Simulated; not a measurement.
# Calculated records

**GeCl2 (built on the sites of a database entry of GeI2): from the cell to its phonons**

Symmetry: P-6m2, No. 187, hexagonal system. The conventional cell has a = 3.702 Å, b = 3.702 Å, c = 7.364 Å, α = 90.00°, β = 90.00°, γ = 120.00°. Ge has 6 Cl at 2.69 Å nearest. Nearest to Cl lie 3 Ge at 2.69 Å. Farther neighbours and most contacts between anions are not listed.

```xyz
3
Lattice="3.7024 0.0000 0.0000 -1.8512 3.2064 0.0000 0.0000 0.0000 7.3641" Properties=species:S:1:pos:R:3 pbc="T T T"
Ge    0.0000    0.0000    0.0000
Cl    0.0000    2.1376    1.6315
Cl    0.0000    2.1376    5.7326
```

| Quantity | Value |
| --- | --- |
| method | DFT PBEsol, scalar-relativistic, plane waves, PAW |
| program | unnamed code |
| settings of one run | cutoff 420 eV, 6×6×4 k-mesh, 3×3×1 q-mesh, fixed occupations |
| cost | 5 runs, 5.6 min in all on 4 threads of Arm Neoverse V1, shared host (the runs of this entry) |
| notes | The structure was built from a prototype and need not be the compound’s stable phase. The program’s warnings: phonon interpolation lacks quadrupole term, rigid motions above zero and vibrations at or below zero. The q mesh is too sparse to interpolate, so only the solved wavevectors are given. The program warns that the interpolation holds no quadrupole term, so branches close to Γ can be off in this crystal. The starting cell was built on a prototype and not taken from a measurement, so the phase need not exist. With the macroscopic field of the longitudinal modes the top of the zone-centre spectrum lies at 285 cm⁻¹, against 266 cm⁻¹ without it. Averaged over orientations, the strongest Raman line at 532 nm and 300 K is at 82 cm⁻¹, among the modes without the field; their longitudinal partners can be Raman active too. These are harmonic frequencies at zero temperature: anharmonic shifts, linewidths and thermal expansion are left out. |
| space group after relaxation (within 0.01 Å) | P-6m2 |
| volume per atom | 29.1 Å³ |
| gap on the k-mesh | 2.64 eV |
| highest optical mode at the zone centre (no LO-TO term) | 266 cm⁻¹ |
| top of the zone-centre spectrum with the field | 285 cm⁻¹ |
| lowest optical zone-centre mode | 82.3 cm⁻¹ |
| mean high-frequency dielectric constant | 3.99 |
| mean static dielectric constant | 23.6 |
| largest Born charge (third of the trace) | 2.81 e |
| lowest mode on the q mesh (acoustic modes at Γ apart) | -117 cm⁻¹ |
| imaginary modes on the 3×3×1 q mesh | yes |

Modes are clearly imaginary (beyond 10i cm⁻¹) at 2 of the 3 irreducible wavevectors, most at q = (0.333, 0.333, 0) (116.6i cm⁻¹), so this structure is not a minimum of the energy. Without the field, the optical modes at Γ span 82 to 266 cm⁻¹.

[Logs are printed without paths, hosts, clocks, repeated set-up lines and the standing remarks that a program may print on its own settings, such as how far it seeks lower states.]

[Hosts, paths, dates, database ids (printed as entryN), source tags and the programs' standing remarks are cut or masked in the printed files.]
